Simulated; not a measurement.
## Electron–phonon scattering in CuPdW in the AlB2 type

How good a conductor is CuPdW in the AlB2 type when only phonons scatter, and how much computing does the answer need?

Main program and level: unnamed code; DFT LDA, scalar-relativistic, plane waves, PAW; PAW set soft_1.

The structure was built from a prototype and need not be the compound's stable phase.

### Step 1. Starting point

The structure is hexagonal, space group P-6m2 (No. 187). The conventional cell has a = 3.595 Å, b = 3.595 Å, c = 3.775 Å, α = 90.00°, β = 90.00°, γ = 120.00°. Nearest to W lie 6 Pd at 2.81 Å and 6 Cu at 2.81 Å. Nearest to Cu lie 3 Pd at 2.08 Å and 6 W at 2.81 Å. Pd has 3 Cu at 2.08 Å and 6 W at 2.81 Å nearest. Farther neighbours are not listed.

### Step 2. Rough relaxation

The start is far from rest, so a relaxation with loose thresholds does the first part.

Contents of input.yaml:

```yaml
crystal:
  lattice:
    - [3.59516, 0.0, 0.0]
    - [-1.79758, 3.1135, 0.0]
    - [0.0, 0.0, 3.77492]
  atoms:
    - { symbol: W, position: [0.0, 0.0, 0.0] }
    - { symbol: Cu, position: [0.33333333, 0.66666667, 0.5] }
    - { symbol: Pd, position: [0.66666667, 0.33333333, 0.5] }
kpoints:
  mp_grid: { grid: [6, 6, 6] }
hamiltonian:
  xc: lda
  pseudopotentials: { kind: paw, paw: { folder: soft_1 }, xc_functional: pbe }
scf:
  occupations: { method: gaussian, width: 0.1 }
output:
  forces: true
  stress: true
  eigenvalues: true
relax:
  adjacent_minimum: "off"
  f_tol: 0.05
  max_steps: 80
  cell: { stress_tol: 0.5 }
```

Run with:

```
$ dft run input.yaml --threads 4 --pin off --max-ram 12288MiB --backend cpu --events-out ev --progress --plain --runs-dir out
```

Numbers of over 12 decimals in the logs are rounded to 6 here.

The log of the run:

```text
The last accepted step is kept in <dir> (removed where the run ends without a failure and the disk answers)
Engine: dft, aarch64-unknown-linux-gnu
Pseudopotentials: kind: paw
Pseudopotential: W, paw, valence charge 14, recommended cutoff 420 eV (normal), soft_1/W.paw
Pseudopotential: Cu, paw, valence charge 19, recommended cutoff 420 eV (normal), soft_1/Cu.paw
Pseudopotential: Pd, paw, valence charge 18, recommended cutoff 420 eV (normal), soft_1/Pd.paw
Functional definition: SPW92
  exchange = slater_x
  correlation = pw_c
Crystal: 3 atoms, lattice volume = 42.255 Å³
Basis set: ecut = 420 eV, 805 PW (Γ)
Bands: 31, of which v1, the nominal top of the filled ones, is band 26 counted from 1 (25 counted from 0)
Symmetry: 12 space group operations
Space group: P-6m2 (ITA 187), of the structure as read, at distance tolerance 3.5e-5 Å
k-points: 28 of 216 (time reversal used)
Non-local potential: W, projectors of the file, l = 0: 3, l = 1: 2, l = 2: 2, l = 3: 1
Non-local potential: Cu, projectors of the file, l = 0: 3, l = 1: 2, l = 2: 3, l = 3: 1
Non-local potential: Pd, projectors of the file, l = 0: 2, l = 1: 2, l = 2: 2, l = 3: 1
PAW form: soft (Blöchl's): semilocal exchange-correlation on the pseudo side does not see the compensation charge
PAW frozen core: W, regenerated for the run's functional, and the local potential with it (the file was generated under x = pbe(κ = 0.804, μ = 0.219515), c = pbe(β = 0.066725))
PAW frozen core: Cu, regenerated for the run's functional, and the local potential with it (the file was generated under x = pbe(κ = 0.804, μ = 0.219515), c = pbe(β = 0.066725))
PAW frozen core: Pd, regenerated for the run's functional, and the local potential with it (the file was generated under x = pbe(κ = 0.804, μ = 0.219515), c = pbe(β = 0.066725))
PAW one-centre angular grid: W, 590 points (default); XC on 64 Gauss nodes
PAW one-centre angular grid: Cu, 590 points (default); XC on 64 Gauss nodes
PAW one-centre angular grid: Pd, 590 points (default); XC on 64 Gauss nodes
Initial density: superposition of atomic densities (chi_scale 0.1, normalization cell, long waves kept (reshape's long-wave potential 0.00 eV rms))
Initial wavefunctions: pseudopotential atomic-orbital guess
Functional: x = slater, c = lda
SCF iter   1: F=—  HF=-23530.079087 eV  |F-HF|=—  |Δ(HF+E_count)|=         —  Δρ=2.21e-1  dr2=2.90e1  ethr=3.10e-3  ⟨swp⟩=4.1  Hψ=2817  notcnv=0
preconditioner: auto → Kerker (q_TF=auto, 2.815 Å⁻¹)  [metal: Δε(μ)=0.004 eV  Ē_g=7.052 eV  σ=0.100 eV  W_gap=0.03  n_scr=20 (ndim 8)  ℏωp=29.7 eV  f_vac=0.000  D(μ)=2.88/eV (n_scr^D=28)]
SCF iter   2: F=—  HF=-23526.973343 eV  |F-HF|=—  |Δ(HF+E_count)|=    3.11e0  Δρ=9.52e-2  dr2=5.79e0  ethr=3.10e-3  ⟨swp⟩=2.0  Hψ=1780  notcnv=0  defer=12
SCF iter   3: F=—  HF=-23526.156759 eV  |F-HF|=—  |Δ(HF+E_count)|=   8.17e-1  Δρ=4.11e-2  dr2=5.68e-1  ethr=3.10e-3  ⟨swp⟩=2.1  Hψ=1408  notcnv=0  defer=12
SCF iter   4: F=—  HF=-23526.065071 eV  |F-HF|=—  |Δ(HF+E_count)|=   9.17e-2  Δρ=1.19e-2  dr2=8.29e-2  ethr=1.11e-3  ⟨swp⟩=2.1  Hψ=1429  notcnv=0  defer=12
SCF iter   5: F=—  HF=-23526.045889 eV  |F-HF|=—  |Δ(HF+E_count)|=   1.92e-2  Δρ=3.68e-3  dr2=7.05e-3  ethr=1.63e-4  ⟨swp⟩=2.2  Hψ=1414  notcnv=0  defer=12
SCF iter   6: F=—  HF=-23526.044051 eV  |F-HF|=—  |Δ(HF+E_count)|=   1.84e-3  Δρ=9.40e-4  dr2=4.88e-4  ethr=1.38e-5  ⟨swp⟩=2.6  Hψ=1381  notcnv=0  defer=12
SCF iter   7: F=—  HF=-23526.043935 eV  |F-HF|=—  |Δ(HF+E_count)|=   1.17e-4  Δρ=3.05e-4  dr2=4.67e-5  ethr=9.57e-7  ⟨swp⟩=2.1  Hψ=1185  notcnv=0  defer=12
SCF iter   8: F=—  HF=-23526.043932 eV  |F-HF|=—  |Δ(HF+E_count)|=   2.16e-6  Δρ=9.77e-5  dr2=3.99e-6  ethr=9.16e-8  ⟨swp⟩=2.0  Hψ=1210  notcnv=0  defer=12
SCF iter   9: F=—  HF=-23526.043935 eV  |F-HF|=—  |Δ(HF+E_count)|=   2.08e-6  Δρ=3.35e-5  dr2=4.44e-7  ethr=7.82e-9  ⟨swp⟩=2.0  Hψ=1179  notcnv=0  defer=12
SCF iter  10: F=—  HF=-23526.043935 eV  |F-HF|=—  |Δ(HF+E_count)|=   6.60e-9  Δρ=1.11e-5  dr2=5.86e-8  ethr=1.96e-10  ⟨swp⟩=6.4  Hψ=3252  notcnv=0
SCF iter  11: F=-23526.043935 eV  HF=-23526.043935 eV  |F-HF|=1.15e-8  |Δ(HF+E_count)|=   1.75e-8  Δρ=3.97e-6  dr2=7.21e-9  ethr=1.15e-10  ⟨swp⟩=3.9  Hψ=2539  notcnv=0
SCF 1 converged in 11 iterations: F = -23526.043935 eV  dr2 = 7.21e-9
  greatest PAW one-centre occupation: 1.000 electrons in one spin orbital (limit 2), on the Cu atom at site 1 (counted from 0), in its partial waves of l = 0
relax step   1: F+E_penalty+E_count = -23526.04393451 eV  Δ(F+E_penalty+E_count) = +0.000e0 eV  max|allowed force component| = 3.639e-16 eV/Å  Δτ_max = 0.0000 Å  P = +28.191 GPa  Ω = 42.255 Å³  (11 SCF iters, dr2 threshold 1.00e-7 eV, accepted)
Crystal: 3 atoms, lattice volume = 44.812 Å³
Basis set: ecut = 420 eV, 877 PW (Γ)
Initial density: handed on by an earlier stage of this run
Initial wavefunctions: those handed on with the density
iter 1 solved again at ethr=1.43e-4 eV; its pass at ethr=3.10e-3 eV (dr2=7.30e-2 eV) is discarded
SCF iter   1: F=—  HF=-23527.189678 eV  |F-HF|=—  |Δ(HF+E_count)|=         —  Δρ=1.15e-2  dr2=7.38e-2  ethr=1.43e-4  ⟨swp⟩=1.0  Hψ=4633  notcnv=0
preconditioner: auto → Kerker (q_TF=auto, 2.788 Å⁻¹)  [metal: Δε(μ)=0.006 eV  Ē_g=6.581 eV  σ=0.100 eV  W_gap=0.04  n_scr=20 (ndim 8)  ℏωp=28.8 eV  f_vac=0.000  D(μ)=7.32/eV (n_scr^D=132)]
SCF iter   2: F=—  HF=-23527.178368 eV  |F-HF|=—  |Δ(HF+E_count)|=   1.13e-2  Δρ=5.96e-3  dr2=2.02e-2  ethr=1.43e-4  ⟨swp⟩=1.0  Hψ=868  notcnv=0
SCF iter   3: F=—  HF=-23527.174805 eV  |F-HF|=—  |Δ(HF+E_count)|=   3.56e-3  Δρ=1.79e-3  dr2=1.09e-3  ethr=3.96e-5  ⟨swp⟩=2.2  Hψ=1380  notcnv=0
SCF iter   4: F=—  HF=-23527.174621 eV  |F-HF|=—  |Δ(HF+E_count)|=   1.84e-4  Δρ=7.48e-4  dr2=1.38e-4  ethr=2.14e-6  ⟨swp⟩=2.0  Hψ=1084  notcnv=0
SCF iter   5: F=—  HF=-23527.174594 eV  |F-HF|=—  |Δ(HF+E_count)|=   2.72e-5  Δρ=1.98e-4  dr2=1.83e-5  ethr=2.71e-7  ⟨swp⟩=2.0  Hψ=1574  notcnv=0
SCF iter   6: F=—  HF=-23527.174593 eV  |F-HF|=—  |Δ(HF+E_count)|=   1.22e-6  Δρ=8.73e-5  dr2=4.98e-6  ethr=3.59e-8  ⟨swp⟩=2.0  Hψ=1191  notcnv=0
SCF iter   7: F=—  HF=-23527.174591 eV  |F-HF|=—  |Δ(HF+E_count)|=   1.69e-6  Δρ=2.81e-5  dr2=3.71e-7  ethr=9.77e-9  ⟨swp⟩=2.0  Hψ=1212  notcnv=0
SCF iter   8: F=-23527.174591 eV  HF=-23527.174591 eV  |F-HF|=6.84e-8  |Δ(HF+E_count)|=   2.95e-8  Δρ=1.07e-5  dr2=6.05e-8  ethr=5.88e-10  ⟨swp⟩=4.1  Hψ=2777  notcnv=0
SCF 2 converged in 8 iterations: F = -23527.174591 eV  dr2 = 6.05e-8
[...]
relax step   6: F+E_penalty+E_count = -23530.03408471 eV  Δ(F+E_penalty+E_count) = -7.034e-1 eV  max|allowed force component| = 9.252e-18 eV/Å  Δτ_max = 0.0000 Å  P = -0.555 GPa  Ω = 40.961 Å³  energy of the carried Pulay correction = +1.893e-4 eV  (8 SCF iters, dr2 threshold 3.00e-7 eV, accepted)
relax step   7: F+E_penalty+E_count = -23530.58294466 eV  Δ(F+E_penalty+E_count) = -5.489e-1 eV  max|allowed force component| = 6.630e-17 eV/Å  Δτ_max = 0.0000 Å  P = +4.298 GPa  Ω = 39.502 Å³  energy of the carried Pulay correction = +8.549e-4 eV  (6 SCF iters, dr2 threshold 3.00e-7 eV, accepted)
relax step   8: F+E_penalty+E_count = -23530.78098597 eV  Δ(F+E_penalty+E_count) = -1.980e-1 eV  max|allowed force component| = 3.778e-17 eV/Å  Δτ_max = 0.0000 Å  P = -7.922 GPa  Ω = 40.729 Å³  energy of the carried Pulay correction = +1.240e-4 eV  (6 SCF iters, dr2 threshold 3.00e-7 eV, accepted)
relax step   9: F+E_penalty+E_count = -23530.81321740 eV  Δ(F+E_penalty+E_count) = -3.223e-2 eV  max|allowed force component| = 7.401e-17 eV/Å  Δτ_max = 0.0000 Å  P = +0.880 GPa  Ω = 39.551 Å³  energy of the carried Pulay correction = +7.446e-4 eV  (6 SCF iters, dr2 threshold 3.00e-7 eV, accepted)
relax step  10: F+E_penalty+E_count = -23530.81346739 eV  Δ(F+E_penalty+E_count) = -2.500e-4 eV  max|allowed force component| = 7.401e-17 eV/Å  Δτ_max = 0.0000 Å  P = -0.001 GPa  Ω = 39.665 Å³  energy of the carried Pulay correction = +6.852e-4 eV  (6 SCF iters, dr2 threshold 3.00e-7 eV, accepted)
relax step  11: F+E_penalty+E_count = -23530.88149766 eV  Δ(F+E_penalty+E_count) = -6.803e-2 eV  max|allowed force component| = 7.324e-17 eV/Å  Δτ_max = 0.0000 Å  P = +2.767 GPa  Ω = 39.665 Å³  stress off target by 4.12e0 GPa  SCF on the basis re-selected at this cell (its energy is not comparable with the rows above)  (6 SCF iters)
relax step  12: F+E_penalty+E_count = -23530.88778358 eV  Δ(F+E_penalty+E_count) = -6.286e-3 eV  max|allowed force component| = 3.778e-17 eV/Å  Δτ_max = 0.0000 Å  P = +0.484 GPa  Ω = 40.001 Å³  energy of the carried Pulay correction = -1.440e-4 eV  (6 SCF iters, dr2 threshold 3.00e-7 eV, accepted)
relax step  13: F+E_penalty+E_count = -23530.88789859 eV  Δ(F+E_penalty+E_count) = -1.150e-4 eV  max|allowed force component| = 8.943e-17 eV/Å  Δτ_max = 0.0000 Å  P = +0.039 GPa  Ω = 40.068 Å³  energy of the carried Pulay correction = -1.722e-4 eV  (6 SCF iters, dr2 threshold 3.00e-7 eV, accepted)
iter 1 solved again at ethr=3.08e-8 eV; its pass at ethr=3.10e-3 eV (dr2=1.57e-5 eV) is discarded
SCF iter   1: F=—  HF=-23530.888016 eV  |F-HF|=—  |Δ(HF+E_count)|=         —  Δρ=6.14e-4  dr2=3.15e-6  ethr=3.08e-8  ⟨swp⟩=3.0  Hψ=5314  notcnv=0
preconditioner: auto → none  [insulator: Δε(μ)=0.239 eV  Ē_g=7.527 eV  σ=0.100 eV  W_gap=0.81  n_scr=8 (ndim 8)  ℏωp=30.5 eV  f_vac=0.000  D(μ)=0.28/eV (n_scr^D=0)  ε∞_Penn≈17.4]
SCF iter   2: F=—  HF=-23530.888066 eV  |F-HF|=—  |Δ(HF+E_count)|=   4.99e-5  Δρ=3.07e-4  dr2=7.91e-7  ethr=6.18e-9  ⟨swp⟩=1.0  Hψ=868  notcnv=0
SCF iter   3: F=—  HF=-23530.888082 eV  |F-HF|=—  |Δ(HF+E_count)|=   1.65e-5  Δρ=5.57e-6  dr2=6.32e-9  ethr=1.55e-9  ⟨swp⟩=1.0  Hψ=868  notcnv=0
iter 4 did not close the SCF: its close was put off for the readings that it lacked (scf_convergence_deferred on its scf_iter line)
SCF iter   4: F=-23530.888082 eV  HF=-23530.888082 eV  |F-HF|=2.18e-11  |Δ(HF+E_count)|=   1.35e-9  Δρ=5.09e-7  dr2=8.08e-12  ethr=1.24e-11  ⟨swp⟩=2.1  Hψ=1194  notcnv=0
iter 5 did not close the SCF: its close was put off for the readings that it lacked (scf_convergence_deferred on its scf_iter line)
SCF iter   5: F=-23530.888082 eV  HF=-23530.888082 eV  |F-HF|=1.46e-11  |Δ(HF+E_count)|=  2.91e-11  Δρ=1.18e-7  dr2=6.42e-13  ethr=1.00e-12  ⟨swp⟩=1.0  Hψ=868  notcnv=0
iter 6 did not close the SCF: its close was put off for the readings that it lacked (scf_convergence_deferred on its scf_iter line)
SCF iter   6: F=-23530.888082 eV  HF=-23530.888082 eV  |F-HF|=3.64e-12  |Δ(HF+E_count)|=  3.64e-12  Δρ=1.87e-8  dr2=1.23e-13  ethr=1.00e-12  ⟨swp⟩=1.0  Hψ=868  notcnv=0
iter 7 did not close the SCF: its close was put off for the readings that it lacked (scf_convergence_deferred on its scf_iter line)
SCF iter   7: F=-23530.888082 eV  HF=-23530.888082 eV  |F-HF|=3.64e-12  |Δ(HF+E_count)|=  3.64e-12  Δρ=2.57e-9  dr2=1.07e-15  ethr=1.00e-12  ⟨swp⟩=1.0  Hψ=868  notcnv=0
SCF iter   8: F=-23530.888082 eV  HF=-23530.888082 eV  |F-HF|=0.00e0  |Δ(HF+E_count)|=    0.00e0  Δρ=4.57e-10  dr2=5.02e-17  ethr=1.00e-12  ⟨swp⟩=1.0  Hψ=1848  notcnv=0
SCF 14 converged in 8 iterations: F = -23530.888082 eV  dr2 = 5.02e-17
relax step  14: F+E_penalty+E_count = -23530.88808210 eV  Δ(F+E_penalty+E_count) = -1.835e-4 eV  max|allowed force component| = 8.327e-17 eV/Å  Δτ_max = 0.0000 Å  P = +0.038 GPa  Ω = 40.068 Å³  stress off target by 5.51e-2 GPa  SCF on the basis re-selected at this cell (its energy is not comparable with the rows above)  (8 SCF iters)
basis re-selected at this cell: Δ(F+E_penalty+E_count) = -1.835e-4 eV, ΔP = -0.001 GPa vs the last step (what re-selecting the basis moved, of the pressure what is left beyond the Pulay correction that the steps carried, after the strain that the cell walked since its last selection, with what the two solves' SCF thresholds leave and, on support functions, any second-order correction that the steps lacked; it is no m [...]
SCF converged after 8 iterations
Free energy (F): -23530.888082 eV
Harris-Foulkes:  -23530.888082 eV  (|F-HF|=0.00e0)
Internal energy: -23530.886659 eV  (E = F + TS)
E sigma→0 (E₀):  -23530.887371 eV
Entropy (-TS):   -0.001423 eV (-0.474 meV/atom)
Fermi energy:    21.169827 eV
--- Per-component energies (eV) ---
  E_band       = -519.900078
  E_kinetic    = 1136.591201
  E_local      = -7038.182488  (includes V_loc(G=0)·N_el)
  E_nonlocal   = 1243.508600
  E_hartree    = 2984.118818
  E_xc         = -475.553228
  E_vxc        = -499.768968  (∫ρ·V_xc dr)
  E_paw        = -13748.240629  (= ΣΔE_a)
  E_vpaw       = -1330.287273  (= ΣTr[D̂ρ^β])
  E_aug_tail   = 0.001213  (compensation charges beyond the density's cutoff)
  E_ewald      = -7634.543791
  E_core_change = 1.413645  (= ΣΔE_core)
  E_smearing   = -0.001423  (= −TS)
  E_closure    = 0.000000  (closes the sum)
  Σ components = -23530.888082   (vs F -23530.888082, Δ=0.00e0)
--- Forces (eV/Å), atoms counted from 1 ---
  atom   1  W      0.00000000    -0.00000000     0.00000000
  atom   2  Cu    -0.00000000     0.00000000     0.00000000
  atom   3  Pd     0.00000000     0.00000000    -0.00000000
  max |Σ_I F_I| component: 3.04e-18 eV/Å
--- Stress (GPa, compression-positive) ---
        0.055141      -0.000000       0.000000
       -0.000000       0.055141       0.000000
        0.000000       0.000000       0.002801
  P = ⅓ Tr σ = 0.0377 GPa (0.377 kbar)
--- Band table (eV; the first three rows and the last of 28) ---
  k-point 0: bands = [... 22 lower, 18.9108, 18.9108, 19.0222, 19.0222, 24.4568, 24.4568, 26.9013, 27.8353, ... 1 higher]
  k-point 1: bands = [... 22 lower, 18.5098, 19.4710, 20.3260, 20.3260, 23.1025, 23.1025, 27.1448, 29.5405, ... 1 higher]
  k-point 2: bands = [... 22 lower, 18.9962, 21.6925, 21.6925, 22.2513, 22.2513, 22.5421, 27.4890, 27.9291, ... 1 higher]
  k-point 27: bands = [... 22 lower, 19.6876, 19.9391, 20.5048, 21.3520, 23.2378, 24.1482, 25.7016, 26.1200, ... 1 higher]
--- Relaxed structure (12 steps of the walk, 12 accepted, 2 SCFs on fresh bases) ---
  F+E_penalty+E_count = -23530.88808210 eV   max|allowed force component| = 8.327e-17 eV/Å   (the final SCF, on the basis selected at the relaxed cell)
  cell:  # Å, volume = 40.0680 Å³
    - [4.238313, 0, 0.0]
    - [-2.119156, 3.670486, 0.0]
    - [0.0, 0.0, 2.575614]
  atoms:
    - { symbol: W, position: [0, 0, 0.0] }
    - { symbol: Cu, position: [0.333333, 0.666667, 0.5] }
    - { symbol: Pd, position: [0.666667, 0.333333, 0.5] }
```

Wall time 18 s (4 threads of Arm Neoverse V1, shared host); peak memory 0.39 GiB.

The steps of the relaxation:

```tsv
step	energy less that of the first step (eV)	largest force component (eV/Å)	pressure (GPa)	volume (Å³)
1	0.0000	0.0000	28.19	42.25
2	-1.1307	0.0000	4.29	44.81
3	-1.8461	0.0000	-0.30	44.44
4	-2.5595	0.0000	-2.18	43.54
5	-3.2868	0.0000	-2.45	42.36
6	-3.9901	0.0000	-0.55	40.96
7	-4.5390	0.0000	4.30	39.50
8	-4.7371	0.0000	-7.92	40.73
9	-4.7693	0.0000	0.88	39.55
10	-4.7695	0.0000	0.00	39.66
11*	-4.8376	0.0000	2.77	39.66
12	-4.8438	0.0000	0.48	40.00
13	-4.8440	0.0000	0.04	40.07
14*	-4.8441	0.0000	0.04	40.07
```

Relaxation steps marked * repeat the geometry before them on a plane-wave basis chosen anew for their cell, so energy and pressure can jump there.

Forces are held to the 12 operations that the run works with; a distortion that breaks them can't arise in this run.

```tsv
cell as run	before	after	change
a (Å)	3.595	4.238	+17.9 %
b (Å)	3.595	4.238	+17.9 %
c (Å)	3.775	2.576	-31.8 %
volume (Å³/atom)	14.08	13.36	-5.2 %
```

Final coordinates:

```
W Cu Pd
1.0
     4.23831    0.00000    0.00000
    -2.11916    3.67049    0.00000
     0.00000    0.00000    2.57561
W Cu Pd
1 1 1
Direct
  0.00000 0.00000 0.00000
  0.33333 0.66667 0.50000
  0.66667 0.33333 0.50000
```

Numbers from this step:

| Item | Value |
| --- | --- |
| pressure | 0.03769 GPa |
| volume per atom | 13.36 Å³/atom |
| metallic on mesh | yes |
| gap on the k-mesh | 0 eV |

The largest force is now zero by symmetry and the largest stress component 0.055 GPa.

### Step 3. Relaxation

Lattice constant and positions set the bands and the force constants, so the cell is relaxed first.

input.yaml, the sections that differ from step 2:

```yaml
crystal:
  lattice:
    - [4.2383125021, 0.0, 0.0]
    - [-2.1191562511, 3.670486296, 0.0]
    - [0.0, 0.0, 2.575614416]
  atoms:
    - { symbol: W, position: [0.0, 0.0, 0.0] }
    - { symbol: Cu, position: [0.3333333333, 0.6666666667, 0.5] }
    - { symbol: Pd, position: [0.6666666667, 0.3333333333, 0.5] }
kpoints:
  mp_grid: { grid: [9, 9, 12] }
relax:
  adjacent_minimum: "off"
  f_tol: 0.005
  max_steps: 80
  cell: { stress_tol: 0.05 }
# hamiltonian, scf, output: as in step 2
```

The log of the run:

```text
[the first part of the log is left out]
  E_paw        = -13748.019379  (= ΣΔE_a)
  E_vpaw       = -1329.900636  (= ΣTr[D̂ρ^β])
  E_aug_tail   = 0.001160  (compensation charges beyond the density's cutoff)
  E_ewald      = -7625.634607
  E_core_change = 1.413645  (= ΣΔE_core)
  E_smearing   = -0.008670  (= −TS)
  E_closure    = -0.000000  (closes the sum)
  Σ components = -23530.791943   (vs F -23530.791943, Δ=0.00e0)
[...]
--- Stress (GPa, compression-positive) ---
        0.004027      -0.000000       0.000000
       -0.000000       0.004027       0.000000
        0.000000       0.000000      -0.006091
  P = ⅓ Tr σ = 0.0007 GPa (0.007 kbar)
--- Band table (eV; the first three rows and the last of 84) ---
[...]
--- Relaxed structure (4 steps of the walk, 4 accepted, 1 SCFs on fresh bases) ---
[...]
cell:  # Å, volume = 40.1952 Å³
    - [4.229386, 2.8806741816212916e-11, 0.0]
    - [-2.114693, 3.662756, 0.0]
    - [0.0, 0.0, 2.594712]
  atoms:
    - { symbol: W, position: [0, 0, 0.0] }
    - { symbol: Cu, position: [0.333333, 0.666667, 0.500000] }
    - { symbol: Pd, position: [0.666667, 0.333333, 0.500000] }
```

It took 16 s on 4 threads; peak memory 0.47 GiB.

Relaxation path:

```tsv
step	energy less that of the first step (eV)	largest force component (eV/Å)	pressure (GPa)	volume (Å³)
1	0.0000	0.0000	1.04	40.07
2	-0.0031	0.0000	-0.90	40.33
3	-0.0036	0.0000	0.22	40.16
4	-0.0036	0.0000	0.00	40.20
5	-0.0036	0.0000	0.00	40.20
```

The log counts 1 steps on a newly chosen plane-wave basis, not all of them marked here; energy and pressure can jump at such steps.

```tsv
conventional cell, symmetrised	before	after	change
a (Å)	4.238	4.229	-0.2 %
b (Å)	4.238	4.229	-0.2 %
c (Å)	2.576	2.595	+0.7 %
volume (Å³/atom)	13.36	13.40	+0.3 %
```

Final coordinates:

```xyz
3
Lattice="4.2294 0.0000 0.0000 -2.1147 3.6628 0.0000 0.0000 0.0000 2.5947" Properties=species:S:1:pos:R:3 pbc="T T T"
W     0.0000    0.0000    0.0000
Cu    0.0000    2.4418    1.2974
Pd    2.1147    1.2209    1.2974
```

This step gave:

- pressure: 6.54e-4 GPa
- volume per atom: 13.40 Å³/atom

The largest force is now zero by symmetry and the largest stress component 0.0061 GPa.

[end of part 1 of 4]

[Logs are printed without paths, hosts, clocks, repeated set-up lines and the standing remarks that a program may print on its own settings, such as how far it seeks lower states.]

[Hosts, paths, dates, database ids (printed as entryN), source tags and the programs' standing remarks are cut or masked in the printed files.]
